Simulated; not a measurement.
# Simulated STM of Y2CO2 MXene, 3 layers, AB, part 2 of 3

Wanted: filled- and empty-state images of Y2CO2 MXene, 3 layers, AB.

Plane-wave DFT, LDA, built-in PAW (the session's first sound run).

So far. Step 2 (Relaxing the slab): The lattice constant a goes from 3.478 to 3.474 Å.

**3. Band densities for the images**

This step: plane-wave DFT, LDA, built-in PAW; Tersoff-Hamann images.

In the Tersoff-Hamann model the current follows the density of the states between the Fermi level and the bias, at the tip's place. That density is a faint tail, so the mesh is dense, empty bands are added and converged tightly, and narrow windows give the spectrum.

The cell differs from the one that the last finished run ended in (c 74.188 → 37.752 Å).

Contents of input.yaml:

```yaml
crystal:
  lattice:
    - [3.4744115009, 0.0, 0.0]
    - [-1.7372057505, 3.008928623, 0.0]
    - [0.0, 0.0, 37.7519880466]
  atoms:
    - { symbol: O, position: [0.3333333333, 0.6666666667, 0.2251537055] }
    - { symbol: "Y", position: [0.6666666667, 0.3333333333, 0.244529138] }
    - { symbol: C, position: [0.0, 0.0, 0.2898588307] }
    - { symbol: "Y", position: [0.3333333333, 0.6666666667, 0.3351113245] }
    - { symbol: O, position: [0.6666666667, 0.3333333333, 0.3545037998] }
    - { symbol: O, position: [0.6666666667, 0.3333333333, 0.4431553075] }
    - { symbol: "Y", position: [0.0, 0.0, 0.4625333254] }
    - { symbol: C, position: [0.3333333333, 0.6666666667, 0.507796359] }
    - { symbol: "Y", position: [0.6666666667, 0.3333333333, 0.5529535206] }
    - { symbol: O, position: [0.0, 0.0, 0.5724455264] }
    - { symbol: O, position: [0.3333333333, 0.6666666667, 0.6455041561] }
    - { symbol: "Y", position: [0.6666666667, 0.3333333333, 0.665001911] }
    - { symbol: C, position: [0.0, 0.0, 0.7101475007] }
    - { symbol: "Y", position: [0.3333333333, 0.6666666667, 0.7554674719] }
    - { symbol: O, position: [0.6666666667, 0.3333333333, 0.7748462945] }
kpoints:
  mp_grid: { grid: [18, 18, 1] }
hamiltonian:
  xc: lda
scf:
  occupations: { method: fermi_dirac, width: 0.05 }
  convergence: { dr2_threshold: 1.0e-09 }
  n_extra_bands: 24
efield:
  axis: 3
  dipole_correction: true
  ramp_position: 0.97
  ramp_width: 0.06
output:
  band_densities:
    - { e_range: [-1.0, 0] }
    - { e_range: [-1.5, 0] }
    - { e_range: [-2.5, 0] }
    - { e_range: [0, 1.0] }
    - { e_range: [0, 1.5] }
    - { e_range: [0, 2.5] }
    - { e_range: [-3.0, -2.8] }
    - { e_range: [-2.8, -2.6] }
    - { e_range: [-2.6, -2.4] }
    - { e_range: [-2.4, -2.2] }
    - { e_range: [-2.2, -2.0] }
    - { e_range: [-2.0, -1.8] }
    - { e_range: [-1.8, -1.6] }
    - { e_range: [-1.6, -1.4] }
    - { e_range: [-1.4, -1.2] }
    - { e_range: [-1.2, -1.0] }
    - { e_range: [-1.0, -0.8] }
    - { e_range: [-0.8, -0.6] }
    - { e_range: [-0.6, -0.4] }
    - { e_range: [-0.4, -0.2] }
    - { e_range: [-0.2, 0.0] }
    - { e_range: [0.0, 0.2] }
    - { e_range: [0.2, 0.4] }
    - { e_range: [0.4, 0.6] }
    - { e_range: [0.6, 0.8] }
    - { e_range: [0.8, 1.0] }
    - { e_range: [1.0, 1.2] }
    - { e_range: [1.2, 1.4] }
    - { e_range: [1.4, 1.6] }
    - { e_range: [1.6, 1.8] }
    - { e_range: [1.8, 2.0] }
    - { e_range: [2.0, 2.2] }
    - { e_range: [2.2, 2.4] }
    - { e_range: [2.4, 2.6] }
    - { e_range: [2.6, 2.8] }
    - { e_range: [2.8, 3.0] }
  band_residual_tolerance: 0.0001
  dos: { projected: true, e_range: [-5, 4] }
  write_potential: true
  write_density: true
  volumetric_format: npy
```

Run with:

```bash
$ dft run input.yaml --threads 4 --pin off --max-ram 6144MiB --backend cpu --events-out ev --progress --plain --runs-dir out
```

Numbers of over 12 decimals in the logs are rounded to 6 here.

The log of the run:

```text
[...]
Crystal: 15 atoms, lattice volume = 394.669 Å³
Basis set: ecut = 420 eV, 7657 PW (Γ)
Bands: 81, of which v1, the nominal top of the filled ones, is band 57 counted from 1 (56 counted from 0)
Symmetry: 6 space group operations
[...]
k-points: 37 of 324 (time reversal used)
[...]
SCF iter   1: F=—  HF=-26544.630462 eV  |F-HF|=—  |Δ(HF+E_count)|=         —  Δρ=9.85e-3  dr2=1.12e0  ethr=1.77e-3  p=-0.000 e·Å  D=-1.67e-4 V/Å  ΔV_dip=0.01 eV  dr2_dipole=9.20e-2  V_vac-E_F(+/−)=5.42/5.41 eV  ⟨swp⟩=7.1  Hψ=12856  notcnv=0  defer=413
efield: sawtooth ramp at fractional position 0.9700 (set: `efield.ramp_position`, or a place that a band, a saddle search or an elastic batch's reference lends), width 0.0600; the density the first Hamiltonian is built on has a dipole p = -0.000 e·Å; the dipole correction subtracts the counter field D = -1.67e-4 V/Å, which shifts the + side's vacuum level by +0.01 eV against the − side's; the planar-averaged density in the ramp window peaks in size at 1.9e-6 e/Å³
[...]
SCF iter   2: F=—  HF=-26544.514169 eV  |F-HF|=—  |Δ(HF+E_count)|=   1.16e-1  Δρ=8.51e-3  dr2=2.19e-1  ethr=9.84e-4  p=0.001 e·Å  D=6.33e-4 V/Å  ΔV_dip=-0.02 eV  dr2_dipole=8.05e-6  V_vac-E_F(+/−)=6.02/6.04 eV  ⟨swp⟩=2.9  Hψ=4729  notcnv=0  defer=574
[...]
SCF iter  15: F=-26544.465864 eV  HF=-26544.465864 eV  |F-HF|=4.29e-10  |Δ(HF+E_count)|=  4.37e-11  Δρ=1.57e-7  dr2=3.12e-10  ethr=1.00e-12  p=0.000 e·Å  D=1.14e-4 V/Å  ΔV_dip=-0.00 eV  dr2_dipole=3.73e-11  V_vac-E_F(+/−)=6.00/6.00 eV  ⟨swp⟩=2.4  Hψ=4025  notcnv=0
SCF 1 converged in 15 iterations: F = -26544.465864 eV  dr2 = 3.12e-10
[...]
SCF converged after 15 iterations
Free energy (F): -26544.465864 eV
[...]
Internal energy: -26544.355347 eV  (E = F + TS)
E sigma→0 (E₀):  -26544.410605 eV
Entropy (-TS):   -0.110517 eV (-7.368 meV/atom)
Fermi energy:    2.418188 eV
Dipole field:    D = 0.000120 V/Å  (p = 0.000261 e·Å, saw-weighted, corrected)
Work function:   Φ+ = 5.9963 eV   Φ− = 6.0009 eV
Levels:          The Fermi level and band energies are counted from a zero that moves with the ramp; work functions are not
[...]
--- Band table (eV; the first three rows and the last of 37) ---
  k-point 0: bands = [... 53 lower, 2.2966, 3.5741, 3.5741, 3.5823, 3.5823, 3.5840, 3.5840, 6.6757, ... 20 higher]
  k-point 1: bands = [... 53 lower, 2.3344, 3.4096, 3.4156, 3.4204, 3.5209, 3.5298, 3.5315, 6.7244, ... 20 higher]
  k-point 2: bands = [... 53 lower, 2.4231, 2.9803, 2.9992, 3.0141, 3.3814, 3.3913, 3.3934, 6.7322, ... 20 higher]
  k-point 36: bands = [... 53 lower, 1.6127, 1.6318, 1.6559, 1.6575, 1.6722, 1.6731, 1.7335, 6.4416, ... 20 higher]
--- Band densities, each state counted as filled ---
  window                                       electrons  max residual (eV)  cut levels
  e_range: [-1, 0]                              9.037037             4.3e-6           0
  e_range: [-1.5, 0]                           11.796296             4.3e-6           0
  e_range: [-2.5, 0]                           26.765432             4.3e-6           0
  e_range: [0, 1]                               5.944444             3.6e-5           0
  e_range: [0, 1.5]                             6.203704             3.6e-5           0
  e_range: [0, 2.5]                             6.203704             3.6e-5           0
  e_range: [-3, -2.8]                           3.493827             2.3e-6           0
  e_range: [-2.8, -2.6]                         3.765432             2.4e-6           0
  e_range: [-2.6, -2.4]                         5.277778             2.4e-6           0
  e_range: [-2.4, -2.2]                         5.432099             2.6e-6           0
  e_range: [-2.2, -2]                           4.629630             2.5e-6           0
  e_range: [-2, -1.8]                           1.759259             2.6e-6           0
  e_range: [-1.8, -1.6]                         0.259259             2.0e-6           0
  e_range: [-1.6, -1.4]                         0.000000                  -           0
  e_range: [-1.4, -1.2]                         0.907407             3.4e-6           0
  e_range: [-1.2, -1]                           1.851852             3.5e-6           0
  e_range: [-1, -0.8]                           1.481481             3.4e-6           0
  e_range: [-0.8, -0.6]                         0.888889             3.4e-6           0
  e_range: [-0.6, -0.4]                         2.098765             3.5e-6           0
  e_range: [-0.4, -0.2]                         2.487654             3.3e-6           0
  e_range: [-0.2, 0]                            2.080247             4.3e-6           0
  e_range: [0, 0.2]                             2.814815             1.5e-5           0
  e_range: [0.2, 0.4]                           1.351852             1.5e-5           0
  e_range: [0.4, 0.6]                           0.703704             1.5e-5           0
  e_range: [0.6, 0.8]                           0.629630             3.6e-5           0
  e_range: [0.8, 1]                             0.444444             3.3e-5           0
  e_range: [1, 1.2]                             0.259259             3.3e-5           0
  e_range: [1.2, 1.4]                           0.000000                  -           0
  e_range: [1.4, 1.6]                           0.000000                  -           0
  e_range: [1.6, 1.8]                           0.000000                  -           0
  e_range: [1.8, 2]                             0.000000                  -           0
  e_range: [2, 2.2]                             0.000000                  -           0
  e_range: [2.2, 2.4]                           0.000000                  -           0
  e_range: [2.4, 2.6]                           0.000000                  -           0
  e_range: [2.6, 2.8]                           0.000000                  -           0
  e_range: [2.8, 3]                             0.000000                  -           0
```

Wall time 51 s (4 threads of Arm Neoverse V2, shared host); peak memory 1.7 GiB; 3.3 min of CPU time.

In the SCF lines HF is the Harris–Foulkes energy and dr2 the Hartree energy of the density residual, in eV; the loop may stop once dr2 is under the threshold and the program's other checks hold. Hψ counts applications of the Hamiltonian.

Numbers from this step:

```
energy at zero smearing   : -26544.4106 eV
work function, upper face : 5.996 eV
dipole along the normal   : 2.61e-4 e·Å
decay constant at -1 V    : 1.369 Å⁻¹
decay constant at -1.5 V  : 1.422 Å⁻¹
decay constant at -2.5 V  : 1.520 Å⁻¹
decay constant at +1 V    : 1.278 Å⁻¹
decay constant at +1.5 V  : 1.278 Å⁻¹
decay constant at +2.5 V  : 1.278 Å⁻¹
```

Tip height over the top atom over a1 and a2. Constant current at the density 3.406e-08 e/Å^3, sample bias +1.5 V.

Ten even steps from '_' (4.983 Å) to '@' (5.026 Å):
```
________....::------========------::....________
________....::------------------::....__________
______....::::::------------::::::....__________
..........::::::----------::::::..........______
......::::::::::::::::::::::::::::..............
::::::::::::::::::::::::::::::::::::::::::::::::
------::::::::::::::::::::::::------------------
----------::::::::::::::------------==========--
==--------::::::::::::--------======++++++++====
====------::::::::::------====++++**********++++
++==------::::::::------==++++******####******++
++==------::::::------==++++**####%%%%%%####**++
++==----::::::::----==++++**##%%%%%%%%%%%%##**++
==----::::::::::----==++**##%%%%@@@@@@%%%%##**++
==----::::::::----==++**##%%%%@@@@@@@@%%%%##**++
----::::..::::----==++**##%%@@@@@@@@@@%%##**++==
--::........::----==****%%%%@@@@@@@@%%%%****==--
::..........::--==++**##%%%%@@@@@@%%%%##**++==--
....____....::--==++**##%%%%%%%%%%%%##**++==--::
..______....::--==++****##%%%%%%##****++==--::..
__________..::--==++****########****++==--::..__
__________..::--====++**********++====--::..____
__________..::----==++++++++++++==----::..______
________....::----====++++++====----::....______
```
Columns: a1 from 0 to 0.958; rows upwards: a2 from 0 to 0.958.

Tip height over the top atom over a1 and a2. Constant current at the density 1.416e-05 e/Å^3, sample bias -1 V.

Ten even steps from '_' (2.87 Å) to '@' (3.13 Å):
```
______..::::--====++++++++++++====--::::..______
____....::::----==============----::::....______
......::::::----============----::::::..........
..::::::::----------------------::::::::........
::::::::------------------------::::::::::::::::
------------------------------------------------
====----------------------------================
++======------------------======++++++++++++++++
++++====----------------====++++++************++
++++====--------------====++++****##########****
**++====------------====++****####%%%%%%%%####**
**++====----------====++**####%%%%%%%%%%%%%%####
**++====--------====++**####%%%%@@@@@@@@%%%%####
++++==----------==++++**##%%%%@@@@@@@@@@%%%%##**
++==------------==++**##%%%%@@@@@@@@@@@@%%%%##**
++==--::::::--==++++**##%%@@@@@@@@@@@@@@%%##**++
==--::::::::--==++**##%%%%@@@@@@@@@@@@%%%%##**++
--::::::::::--==++**##%%%%@@@@@@@@@@%%%%##**++==
::::....::::--==++**##%%%%@@@@@@@@%%%%##**++==--
..........::--==++**##%%%%%%%%%%%%%%##**++==--::
..____....::--==++**####%%%%%%%%####**++==--::..
______....::--==++****##########****++==--::....
______....::--==++++****####****++++==--::....__
______....::--==++++++******++++++==--::....____
```
Columns: a1 from 0 to 0.958; rows upwards: a2 from 0 to 0.958.

Tip height over the top atom over a1 and a2. Constant current at the density 5.963e-08 e/Å^3, sample bias -1 V.

Ten even steps from '_' (4.979 Å) to '@' (5.032 Å):
```
________....::------========------::....________
______......::::--------------::::......________
____........::::::--------::::::........________
..........::::::::::::::::::::::................
........::::::::::::::::::::::::................
::::::::::::::::::::::::::::::::::::::::::::::::
----::::::::::::::::::::::::::::----------------
------::::::::::::::::::::::------==============
==------::::::::::::::::------====++++++++++++==
====----::::::::::::::----====++++**********++++
++==----::::::::::::----==++++****########****++
++==----::::::::::----==++++**####%%%%%%####**++
++==--::::::::::::--==++++**##%%%%@@@@%%%%##**++
==----::::::::::----==++**##%%@@@@@@@@@@%%##**++
==--::::::::::::--==++**##%%@@@@@@@@@@@@%%##**++
----::......::----==++**##%%@@@@@@@@@@%%##**++==
--::........::--==++**##%%@@@@@@@@@@@@%%##**++==
::..........::--==++**##%%@@@@@@@@@@%%##**++==--
............::--==++**##%%%%@@@@%%%%##**++==--::
..______....::--==++**####%%%%%%####**++==--::..
________....::--==++****########****++==--::....
________....::--==++++**********++++==--::....__
________....::--====++++++++++++====--::....____
________....::----====++++++====----::....______
```
Columns: a1 from 0 to 0.958; rows upwards: a2 from 0 to 0.958.

Tip height over the top atom over a1 and a2. Constant current at the density 4.835e-05 e/Å^3, sample bias -2.5 V.

Ten even steps from '_' (2.74 Å) to '@' (3.17 Å):
```
____....::--==++++************++++==--::....____
__....::----====++++++++++++++====----::....____
....::::----====++++++++++++====----::::........
::::------==========++==========------::::::::::
--------========================----------------
================================================
++++============================++++++++++++++++
++++++++==================++++++++**************
****++++================++++******############**
****++++++==========++++++****########%%########
##**++++============++++**####%%%%%%%%%%%%%%%%##
##**++++==========++++**####%%%%%%@@@@@@%%%%%%##
##**++++========++++**####%%%%@@@@@@@@@@@@%%%%##
****++==========++****##%%%%@@@@@@@@@@@@@@%%%%##
**++============++**##%%%%@@@@@@@@@@@@@@@@%%%%##
++++==------==++++**##%%%%@@@@@@@@@@@@@@%%%%##**
++==--------==++**####%%@@@@@@@@@@@@@@@@%%####**
==----::----==++**####%%@@@@@@@@@@@@@@%%####**++
--::::::::--==++**##%%%%@@@@@@@@@@@@%%%%##**++==
::......::--==++**####%%%%@@@@@@%%%%####**++==--
........::--==++**####%%%%%%%%%%%%####**++==--::
______..::--==++**####%%%%%%%%%%####**++==--::..
______..::--==++****############****++==--::..__
______..::--==++++****######****++++==--::..____
```
Columns: a1 from 0 to 0.958; rows upwards: a2 from 0 to 0.958.

[end of part 2 of 3]

[Logs are printed without paths, hosts, clocks, repeated set-up lines and the standing remarks that a program may print on its own settings, such as how far it seeks lower states.]

[Hosts, paths, dates, database ids (printed as entryN), source tags and the programs' standing remarks are cut or masked in the printed files.]
